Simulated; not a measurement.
# Amorphous Al2O3: valence band and core levels

Aim: make a small model of amorphous Al2O3 and see how disorder spreads its core levels and valence spectrum.

Method: DFT, PBEsol, plane-wave PAW, scalar-relativistic; PAW set soft_1.

Most raw output is cut from this account.

**1. The starting structure**

The cell holds 35 atoms: 14 Al and 21 O. Cell: a = 7.258 Å, b = 7.258 Å, c = 7.258 Å, α = 90.0°, β = 90.0°, γ = 90.0°. How the cell was made: glass; density 3.1 g/cm³; hottest run set to 3500 K; random start, relaxed, three short dynamics runs, relaxed.

**2. Relaxing the atoms**

Random starting positions are first pushed apart, with loose settings.

File input.yaml:

```yaml
crystal:
  lattice:
    - [7.2578599433, 0.0, 0.0]
    - [0.0, 7.2578599433, 0.0]
    - [0.0, 0.0, 7.2578599433]
  atoms:
    - { symbol: Al, position: [0.5381643515, 0.3432708698, 0.3690672398] }
    - { symbol: Al, position: [0.3744967656, 0.9874449902, 0.6327562726] }
    - { symbol: Al, position: [0.0088958055, 0.9787675622, 0.8270030258] }
    - { symbol: Al, position: [0.7852109593, 0.048083487, 0.2074392662] }
    - { symbol: Al, position: [0.8498656311, 0.4324948117, 0.6274679337] }
    - { symbol: Al, position: [0.7594665768, 0.5398572043, 0.1068800786] }
    - { symbol: Al, position: [0.3618555214, 0.3120410174, 0.8812891944] }
    - { symbol: Al, position: [0.2629831049, 0.9573361407, 0.2082181025] }
[... 23 atom lines left out ...]
    - { symbol: O, position: [0.3194505212, 0.7923392956, 0.0753284363] }
    - { symbol: O, position: [0.5183802956, 0.1497615183, 0.0471985071] }
    - { symbol: O, position: [0.8356981012, 0.8281866044, 0.0152622933] }
    - { symbol: O, position: [0.5802114092, 0.5174700333, 0.6251308863] }
kpoints:
  mp_grid: { grid: [1, 1, 1] }
scf:
  occupations: { method: fermi_dirac, width: 0.1 }
  n_extra_bands: 23
hamiltonian:
  xc: pbesol
  pseudopotentials: { kind: paw, paw: { folder: soft_1 }, xc_functional: pbe }
output:
  forces: true
basis:
  ecutwfc: 320
relax:
  f_tol: 0.2
  max_steps: 25
```

On the command line:

```
$ dft run input.yaml --threads 8 --pin off --max-ram 23552MiB --backend cpu --events-out ev --progress --plain --runs-dir out
```

Elapsed: 23 s, on 8 threads of Arm Neoverse V1, shared host; peak memory 0.41 GiB.

The run stopped before the relaxation met all its tests.

The program's message: “Error: geometry relaxation did not converge after 25 steps: max|allowed force component| = 9.36e-1 eV/Å (threshold 2.0e-1). Raise `relax.max_steps` over both its present limit and 25, loosen `relax.f_ …”

**3. Dynamics at 3500 K**

A short run with the thermostat set to 3500 K, starting from rest and too brief to equilibrate, lets the random network rearrange; the cutoff and mesh are cut down, since only a plausible structure is wanted. It starts from the last accepted geometry of the run before, which hadn't met its force target.

File input.yaml:

```yaml
crystal:
  lattice:
    - [7.2578599433, 0.0, 0.0]
    - [0.0, 7.2578599433, 0.0]
    - [0.0, 0.0, 7.2578599433]
  atoms:
    - { symbol: Al, position: [0.60216759, 0.34548586, 0.43541375] }
    - { symbol: Al, position: [0.35324559, 0.99420808, 0.58698212] }
    - { symbol: Al, position: [-0.03610555, 0.86938658, 0.83340861] }
    - { symbol: Al, position: [0.76953483, 0.02795163, 0.1656633] }
    - { symbol: Al, position: [0.92842243, 0.50716024, 0.69369374] }
    - { symbol: Al, position: [0.83358125, 0.41658327, 0.14409647] }
    - { symbol: Al, position: [0.12564089, 0.20047397, 0.93790788] }
    - { symbol: Al, position: [0.3426561, 0.95202099, 0.18720325] }
[... 23 atom lines left out ...]
    - { symbol: O, position: [0.27059368, 0.73153961, 0.15087312] }
    - { symbol: O, position: [0.35441246, 0.15432827, 0.03147043] }
    - { symbol: O, position: [0.62510754, 0.920143, -0.06003119] }
    - { symbol: O, position: [0.71432778, 0.52361991, 0.57874732] }
kpoints:
  mp_grid: { grid: [1, 1, 1] }
scf:
  occupations: { method: fermi_dirac, width: 0.1 }
  n_extra_bands: 23
hamiltonian:
  xc: pbesol
  pseudopotentials: { kind: paw, paw: { folder: soft_1 }, xc_functional: pbe }
output:
  forces: true
basis:
  ecutwfc: 320
md:
  timestep: 1.5
  n_steps: 495
  ensemble: nvt_langevin
  temperature: 3500
  seed: 1
```

The job ended after 5.3 min (8 threads; peak memory 0.4 GiB).

The trajectory, sampled:

| time (fs) | T (K) | potential (meV/atom) |
| --- | --- | --- |
| 0.0 | 0 | 0.0 |
| 49.5 | 1389 | 146.2 |
| 99.0 | 2408 | 303.0 |
| 148.5 | 3376 | 258.6 |
| 198.0 | 2724 | 443.5 |
| 247.5 | 3540 | 276.2 |
| 297.0 | 3012 | 381.0 |
| 346.5 | 3585 | 435.6 |
| 396.0 | 3341 | 354.4 |
| 445.5 | 3220 | 429.3 |
| 495.0 | 3673 | 426.3 |
| 544.5 | 3068 | 503.2 |
| 594.0 | 3530 | 389.2 |
| 643.5 | 4181 | 474.0 |
| 693.0 | 3530 | 630.0 |
| 742.5 | 4448 | 610.9 |

Mean square displacement at the end: Al 0.99 Å², O 1.6 Å².

Positions (Å) and forces (eV/Å) at 742.5 fs:

```xyz
35
Lattice="7.258 0.000 0.000 0.000 7.258 0.000 0.000 0.000 7.258" Properties=species:S:1:pos:R:3:forces:R:3 pbc="T T T"
Al    2.871    3.639    4.395   -1.412   -0.655   -3.959
Al    2.221    7.987    5.484    2.468   -0.341   -1.181
Al   -0.882    6.250    7.485    2.411    1.072    0.874
Al    4.485    0.698    1.613   -0.198    1.264   -3.249
Al    6.578    4.519    4.751   -0.175    0.481    4.553
Al    4.858    3.738    2.115    5.817   -1.610   -0.914
Al    0.261    2.130    7.504    0.254    0.877    1.174
Al    1.831    7.380    1.164   -2.209    0.105   -1.213
Al    1.456    4.663    1.361   -5.195   -3.331    6.221
Al    0.602    2.442    3.584   -1.037   -1.224    0.798
Al    3.590    5.663    6.363    2.114   -0.452   -1.243
Al   -0.508    7.074    3.210    3.926    0.598   -1.126
Al    3.695    6.142    3.078    0.223    7.302    1.675
Al    3.603    2.400    6.705   -0.059    0.014   -0.423
O     5.801    5.138    6.376   -2.365    0.427   -2.821
O     0.755    0.761    4.721   -4.815    0.901   -4.952
O     5.070    6.257    1.321   -2.706   -3.578    3.267
O    -1.142    8.147    1.089    0.426    2.274    0.860
O     0.540    0.078    7.249    1.693   -0.325   -2.385
O     0.624    3.820    5.846   -1.540    0.167   -3.255
O     2.377    5.302    7.556    4.217    2.358   -2.605
O     3.141    6.317    4.702   -2.713    0.750    3.937
O     5.389    6.521    4.038    1.129   -0.342   -1.027
O     3.947    4.615    3.095   -1.838   -5.345    1.191
O     6.053    3.228    3.737    0.261   -0.589   -2.319
O    -0.109    4.048    1.051   -2.118   -1.016   -0.292
O     2.917    7.728    2.363    4.081   -2.210    2.852
O     3.289    1.978    4.454   -0.293   -3.132    1.527
O     1.646    3.762    3.321   -1.650    2.691   -2.694
O     0.914    1.943    1.950    0.360   -2.587   -1.121
O     4.235    2.470    1.155   -0.624    1.472   -1.027
O     0.916    6.154    2.251   -1.413    1.052    1.088
O     1.901    2.149   -0.658   -0.456   -1.459    2.123
O     3.534    7.564   -0.063   -0.794    0.444   -2.435
O     3.676    3.850    5.691    4.230    3.951    8.100
```

The pair distribution g(r) has structure finer than the step of the table below, so its rows give means over 0.2 Å, whole bins alone (the curve runs from 0.0318 to 5.05 Å). Peaks (Å: height): O–O 2.57: 2.87, 2.89: 1.76, 3.33: 1.66, 4.48: 1.10, 4.79: 1.32; O–Al 1.81: 5.10, 2.06: 2.06, 3.78: 1.51; Al–Al 2.70: 2.01, 3.02: 2.69, 3.21: 2.32, 3.33: 1.98, 3.97: 1.40, 4.35: 1.19, 4.99: 1.23.

From the last frames. Table of pair distribution g(r) by r; means over each step:

| r (Å) | O–O | O–Al | Al–Al |
| --- | --- | --- | --- |
| 1.2 | 0 | 0 | 0 |
| 1.4 | 0 | 0.0517 | 0 |
| 1.6 | 0 | 2.08 | 0 |
| 1.8 | 0 | 3.91 | 0 |
| 2.0 | 0.0324 | 1.71 | 0 |
| 2.2 | 0.489 | 1.23 | 0 |
| 2.4 | 1.43 | 0.484 | 0.198 |
| 2.6 | 2.23 | 0.424 | 0.871 |
| 2.8 | 1.38 | 0.576 | 1.64 |
| 3.0 | 1.48 | 0.540 | 1.94 |
| 3.2 | 1.18 | 0.717 | 2.01 |
| 3.4 | 1.17 | 0.825 | 1.42 |
| 3.6 | 0.779 | 0.930 | 0.930 |
| 3.8 | 0.701 | 1.43 | 0.840 |
| 4.0 | 0.618 | 1.37 | 0.865 |
| 4.2 | 0.684 | 1.00 | 0.485 |
| 4.4 | 0.962 | 1.09 | 0.725 |
| 4.6 | 0.824 | 1.16 | 0.723 |
| 4.8 | 1.08 | 0.918 | 0.987 |

Beyond half the shortest lattice vector, 3.6 Å, g(r) counts periodic images.

This step gave:

```yaml
free_energy: -19140.2112 eV
energy_at_zero_smearing: -19140.1753 eV
smearing_term_ts: 0.07168 eV
fermi_energy: 6.737 eV
gap_by_band_count: 0.6188 eV
symmetry_operations: 1
```

**4. Dynamics at 1925 K**

A short run with the thermostat set to 1925 K, starting from rest and too brief to equilibrate, lets it settle further; the cutoff and mesh are cut down, since only a plausible structure is wanted.

File input.yaml:

```yaml
crystal:
  lattice:
    - [7.2578599433, 0.0, 0.0]
    - [0.0, 7.2578599433, 0.0]
    - [0.0, 0.0, 7.2578599433]
  atoms:
    - { symbol: Al, position: [0.3955293778, 0.5013790508, 0.6055005974] }
    - { symbol: Al, position: [0.3060747166, 1.1005310237, 0.7556288801] }
    - { symbol: Al, position: [-0.1215807408, 0.8611108533, 1.0312315325] }
    - { symbol: Al, position: [0.6179012117, 0.096140072, 0.2223017152] }
    - { symbol: Al, position: [0.9062751346, 0.6226708324, 0.6546634214] }
    - { symbol: Al, position: [0.6692805706, 0.5150860682, 0.2914531001] }
    - { symbol: Al, position: [0.0359400672, 0.2935366473, 1.0339385192] }
    - { symbol: Al, position: [0.2522914022, 1.0168095015, 0.160415861] }
[... 23 atom lines left out ...]
    - { symbol: O, position: [0.1261670551, 0.8478978547, 0.3101117716] }
    - { symbol: O, position: [0.2619849342, 0.2961540067, -0.0906154458] }
    - { symbol: O, position: [0.4868820534, 1.0421212214, -0.0087360529] }
    - { symbol: O, position: [0.50653378, 0.5304867518, 0.7841767651] }
kpoints:
  mp_grid: { grid: [1, 1, 1] }
scf:
  occupations: { method: fermi_dirac, width: 0.1 }
  n_extra_bands: 23
hamiltonian:
  xc: pbesol
  pseudopotentials: { kind: paw, paw: { folder: soft_1 }, xc_functional: pbe }
output:
  forces: true
basis:
  ecutwfc: 320
md:
  timestep: 1.5
  n_steps: 396
  ensemble: nvt_langevin
  temperature: 1925
  seed: 1
```

Wall time 3.8 min (8 threads); peak memory 0.38 GiB; 23 min of CPU time.

The trajectory, sampled:

| time (fs) | T (K) | potential (meV/atom) |
| --- | --- | --- |
| 0.0 | 0 | 0.0 |
| 39.0 | 2017 | -285.9 |
| 79.5 | 1993 | -344.8 |
| 118.5 | 2100 | -347.5 |
| 159.0 | 2181 | -358.4 |
| 198.0 | 2209 | -327.8 |
| 237.0 | 1871 | -305.7 |
| 277.5 | 2140 | -372.0 |
| 316.5 | 2123 | -351.7 |
| 357.0 | 1877 | -389.8 |
| 396.0 | 2270 | -462.8 |
| 435.0 | 1662 | -359.6 |
| 475.5 | 1810 | -378.4 |
| 514.5 | 1943 | -392.0 |
| 555.0 | 1726 | -400.6 |
| 594.0 | 2053 | -396.7 |

Mean square displacement at the end: Al 0.47 Å², O 1.2 Å².

Positions (Å) and forces (eV/Å) at 594.0 fs:

```xyz
35
Lattice="7.258 0.000 0.000 0.000 7.258 0.000 0.000 0.000 7.258" Properties=species:S:1:pos:R:3:forces:R:3 pbc="T T T"
Al    2.153    4.224    4.465   -0.940   -0.632   -1.368
Al    2.251    8.343    5.516   -0.668   -3.314    0.285
Al   -1.348    6.367    7.765    1.378   -0.663   -1.078
Al    4.315    1.313    1.331    0.686    0.794   -0.633
Al    5.412    4.777    5.086    0.109    0.067   -2.787
Al    4.816    3.896    1.783    1.650    3.505    2.785
Al   -0.494    2.142    8.136    0.653    0.608    0.732
Al    1.546    8.012    1.503   -3.387   -6.047    0.495
Al    0.701    4.786    1.867    2.126   -0.389    1.900
Al   -0.190    2.430    3.969   -1.011   -1.055    0.542
Al    2.913    5.850    6.716    0.735    2.762    1.688
Al    0.299    6.866    3.808   -2.105    1.404   -1.000
Al    3.629    6.291    3.174   -1.074    0.938    1.013
Al    2.486    3.397    7.211   -1.553   -1.723   -0.936
O     4.661    5.411    6.478    0.310    0.983    1.546
O     0.450    0.817    4.998    1.743    1.806    1.456
O     4.774    5.878    1.665   -2.643   -0.190    2.776
O    -1.546    8.065    0.009   -0.649    1.353    2.824
O     0.259   -0.897    8.582   -1.307    1.127   -2.946
O    -0.840    3.463    5.320    0.337   -2.445   -0.491
O     2.347    4.695    8.347    0.819    0.976    0.923
O     3.486    7.249    4.842   -1.036   -1.554   -0.799
O     6.258    5.808    3.922   -2.034   -0.363    0.974
O     3.859    4.512    3.816    0.329    0.940   -0.225
O     5.479    2.390    2.547   -0.668   -1.239   -0.227
O    -0.677    3.961    1.130   -0.623   -0.299   -1.130
O     2.939    8.160    2.253    5.650   -1.435    4.646
O     2.444    2.720    5.436    1.461    0.225    0.531
O     0.925    3.597    3.330    0.442   -0.654   -0.803
O     0.190    1.044    2.600   -0.577    1.152    0.495
O     4.084    2.957    0.641   -1.680   -2.220   -2.447
O     1.492    5.853    3.259    5.039   -0.641    0.803
O     1.373    2.092    0.670   -3.553    6.838   -3.377
O     2.438    7.518    0.059    2.242   -2.544   -4.285
O     1.775    4.725    6.127   -0.202    1.929   -1.881
```

From the last frames. Pair distribution g(r) against r; read off at these points:

| r (Å) | O–O | O–Al | Al–Al |
| --- | --- | --- | --- |
| 0.03 | 0 | 0 | 0 |
| 0.29 | 0 | 0 | 0 |
| 0.54 | 0 | 0 | 0 |
| 0.73 | 0 | 0 | 0 |
| 0.98 | 0 | 0 | 0 |
| 1.24 | 0 | 0 | 0 |
| 1.49 | 0 | 0 | 0 |
| 1.68 | 0 | 3.81 | 0 |
| 1.94 | 0 | 2.61 | 0 |
| 2.19 | 0.283 | 0.636 | 0 |
| 2.38 | 1.34 | 0.0718 | 0 |
| 2.44 | 1.32 | 0 | 0 |
| 2.64 | 0.977 | 0.176 | 0.528 |
| 2.76 | 3.02 | 0.347 | 0.881 |
| 2.89 | 1.72 | 0.512 | 3.00 |
| 2.95 | 2.68 | 0.210 | 2.87 |
| 3.14 | 2.12 | 0.680 | 2.10 |
| 3.27 | 1.07 | 0.781 | 2.68 |
| 3.40 | 0.682 | 1.08 | 0.688 |
| 3.59 | 0.844 | 0.997 | 0.949 |
| 3.84 | 0.460 | 1.32 | 0.538 |
| 4.10 | 0.421 | 1.12 | 0.874 |
| 4.35 | 0.588 | 1.30 | 0.387 |
| 4.54 | 0.869 | 1.24 | 0.474 |
| 4.79 | 1.32 | 0.939 | 1.22 |
| 4.86 | 1.42 | 0.595 | 1.24 |
| 5.05 | 1.68 | 0.703 | 1.53 |

Beyond half the shortest lattice vector, 3.6 Å, g(r) counts periodic images.

Numbers from this step:

| Quantity | Value |
| --- | --- |
| free energy | -19154.0949 eV |
| Fermi energy | 6.664 eV |
| gap by band count | 2.700 eV |

**5. Dynamics at 300 K**

A short run with the thermostat set to 300 K, starting from rest and too brief to equilibrate, lets it settle further; the cutoff and mesh are cut down, since only a plausible structure is wanted.

File input.yaml:

```yaml
crystal:
  lattice:
    - [7.2578599433, 0.0, 0.0]
    - [0.0, 7.2578599433, 0.0]
    - [0.0, 0.0, 7.2578599433]
  atoms:
    - { symbol: Al, position: [0.2966718199, 0.5819691783, 0.6152558064] }
    - { symbol: Al, position: [0.3101734999, 1.1495357426, 0.7600226305] }
    - { symbol: Al, position: [-0.1857291971, 0.8772928901, 1.0698426734] }
    - { symbol: Al, position: [0.594525901, 0.1808762572, 0.1833397292] }
    - { symbol: Al, position: [0.7457368058, 0.6581478238, 0.70074886] }
    - { symbol: Al, position: [0.6635232391, 0.5368081731, 0.2457334491] }
    - { symbol: Al, position: [-0.0681001582, 0.2951632237, 1.121018448] }
    - { symbol: Al, position: [0.2129780004, 1.1039682841, 0.2071032554] }
[... 23 atom lines left out ...]
    - { symbol: O, position: [0.2056354494, 0.806414909, 0.4490430449] }
    - { symbol: O, position: [0.1892216373, 0.2882614168, 0.0922912671] }
    - { symbol: O, position: [0.3359594791, 1.0358275744, 0.0081492288] }
    - { symbol: O, position: [0.2445211529, 0.6509716131, 0.8441557535] }
kpoints:
  mp_grid: { grid: [1, 1, 1] }
scf:
  occupations: { method: fermi_dirac, width: 0.1 }
  n_extra_bands: 23
hamiltonian:
  xc: pbesol
  pseudopotentials: { kind: paw, paw: { folder: soft_1 }, xc_functional: pbe }
output:
  forces: true
basis:
  ecutwfc: 320
md:
  timestep: 1.5
  n_steps: 264
  ensemble: nvt_langevin
  temperature: 300
  seed: 1
```

The job ended after 2.8 min (8 threads; peak memory 0.39 GiB).

Rows from the run:

| time (fs) | T (K) | potential (meV/atom) |
| --- | --- | --- |
| 0.0 | 0 | 0.0 |
| 27.0 | 753 | -134.4 |
| 52.5 | 620 | -158.3 |
| 79.5 | 545 | -157.9 |
| 105.0 | 462 | -171.8 |
| 132.0 | 452 | -181.0 |
| 159.0 | 485 | -189.8 |
| 184.5 | 394 | -179.9 |
| 211.5 | 426 | -188.4 |
| 237.0 | 412 | -189.2 |
| 264.0 | 363 | -187.8 |
| 291.0 | 421 | -198.5 |
| 316.5 | 326 | -190.6 |
| 343.5 | 339 | -193.7 |
| 369.0 | 320 | -198.0 |
| 396.0 | 363 | -203.3 |

Mean square displacement at the end: Al 0.060 Å², O 0.11 Å².

Positions (Å) and forces (eV/Å) at 396.0 fs:

```xyz
35
Lattice="7.258 0.000 0.000 0.000 7.258 0.000 0.000 0.000 7.258" Properties=species:S:1:pos:R:3:forces:R:3 pbc="T T T"
Al    2.269    3.812    4.297    0.165   -0.339   -2.863
Al    2.429    8.133    5.373   -1.098    0.273    1.147
Al   -1.563    6.344    7.705    0.879    0.844    0.614
Al    4.237    1.374    1.524    0.135   -0.014    0.336
Al    5.315    4.721    5.007    0.761   -0.903   -0.572
Al    4.709    4.120    1.952    0.262   -0.607    0.243
Al   -0.639    2.221    8.399    0.501   -0.576    0.002
Al    1.453    7.803    1.193   -0.959   -0.551   -0.115
Al    0.725    4.828    1.842    1.211   -0.141   -1.067
Al   -0.340    2.324    4.018    0.685   -0.831   -1.470
Al    2.959    5.788    6.551   -0.393    0.391    0.526
Al    0.262    6.870    3.659   -0.461   -0.032    0.838
Al    3.464    6.318    3.192   -1.157   -0.433   -0.126
Al    2.314    3.279    7.033   -0.078    0.208    0.417
O     4.729    5.463    6.501    0.456   -0.635    0.311
O     0.669    0.894    4.874    0.390   -0.022   -0.281
O     4.563    5.964    1.792    0.323   -0.438   -0.100
O    -1.792    8.154    0.347    0.560    0.151    0.707
O     0.156   -0.924    8.136    0.838    0.148   -0.063
O    -1.099    3.218    5.231   -0.540    0.771    0.430
O     2.284    4.752    8.043   -0.776    0.510    0.518
O     3.359    6.759    4.908    0.089    0.455   -1.131
O     6.152    5.870    4.044    0.775    0.727   -0.400
O     3.912    4.515    3.679   -0.366   -0.930   -0.186
O     5.450    2.303    2.699   -0.748    0.454   -0.746
O    -0.806    4.077    1.187   -1.020   -0.867    0.384
O     2.916    7.861    2.380   -0.037    0.698    0.077
O     2.882    2.558    5.435    0.172   -1.662   -0.375
O     0.929    3.372    3.126    0.495   -0.066    0.864
O     0.096    0.906    2.450    0.596    0.924   -0.467
O     3.810    2.922    0.885   -0.327    0.466   -0.256
O     1.599    5.806    3.131    0.007    0.384    0.003
O     0.972    2.160    0.297    0.291   -0.570    0.943
O     2.629    7.426   -0.133   -0.688    0.884   -0.378
O     1.957    4.657    5.672   -0.942    1.330    2.239
```

From the last frames. Pair distribution g(r) against r; read off at these points:

| r (Å) | O–O | O–Al | Al–Al |
| --- | --- | --- | --- |
| 0.03 | 0 | 0 | 0 |
| 0.16 | 0 | 0 | 0 |
| 0.29 | 0 | 0 | 0 |
| 0.41 | 0 | 0 | 0 |
| 0.60 | 0 | 0 | 0 |
| 0.73 | 0 | 0 | 0 |
| 0.86 | 0 | 0 | 0 |
| 0.98 | 0 | 0 | 0 |
| 1.11 | 0 | 0 | 0 |
| 1.24 | 0 | 0 | 0 |
| 1.37 | 0 | 0 | 0 |
| 1.49 | 0 | 0 | 0 |
| 1.68 | 0 | 1.65 | 0 |
| 1.81 | 0 | 7.58 | 0 |
| 1.94 | 0 | 6.13 | 0 |
| 2.06 | 0 | 0.335 | 0 |
| 2.19 | 0 | 0 | 0 |
| 2.32 | 0.758 | 0 | 0 |
| 2.44 | 1.14 | 0.204 | 0 |
| 2.64 | 2.31 | 0.0586 | 1.58 |
| 2.76 | 2.63 | 0.374 | 0.721 |
| 2.89 | 2.76 | 0.415 | 2.49 |
| 2.95 | 2.87 | 0.350 | 1.82 |
| 3.02 | 2.69 | 0.425 | 4.97 |
| 3.14 | 0.577 | 0.557 | 2.35 |
| 3.27 | 1.09 | 0.876 | 1.83 |
| 3.40 | 0.706 | 0.547 | 2.17 |
| 3.59 | 0.570 | 0.791 | 0.902 |
| 3.72 | 0.826 | 1.86 | 0.797 |
| 3.84 | 0.442 | 1.05 | 0.290 |
| 3.97 | 0.190 | 1.29 | 0.116 |
| 4.10 | 0.194 | 1.19 | 0.801 |
| 4.22 | 0.518 | 1.96 | 0 |
| 4.35 | 0.574 | 1.13 | 0.646 |
| 4.48 | 0.881 | 1.03 | 1.04 |
| 4.67 | 1.78 | 1.19 | 0.224 |
| 4.79 | 0.496 | 1.09 | 0.771 |
| 4.92 | 1.61 | 0.799 | 1.69 |
| 5.05 | 1.20 | 0.503 | 0.815 |

Beyond half the shortest lattice vector, 3.6 Å, g(r) counts periodic images.

Numbers from this step:

* free energy: -19161.2090 eV
* Fermi energy: 6.903 eV
* gap by band count: 3.225 eV

(Part 1 of 3 ends here.)

[Logs are printed without paths, hosts, clocks, repeated set-up lines and the standing remarks that a program may print on its own settings, such as how far it seeks lower states.]

[Hosts, paths, dates, database ids (printed as entryN), source tags and the programs' standing remarks are cut or masked in the printed files.]

[Maps of the electrostatic potential energy from the program leave out the sawtooth potential of an applied field or a dipole correction, so their vacuum need not be flat; work functions include it.]
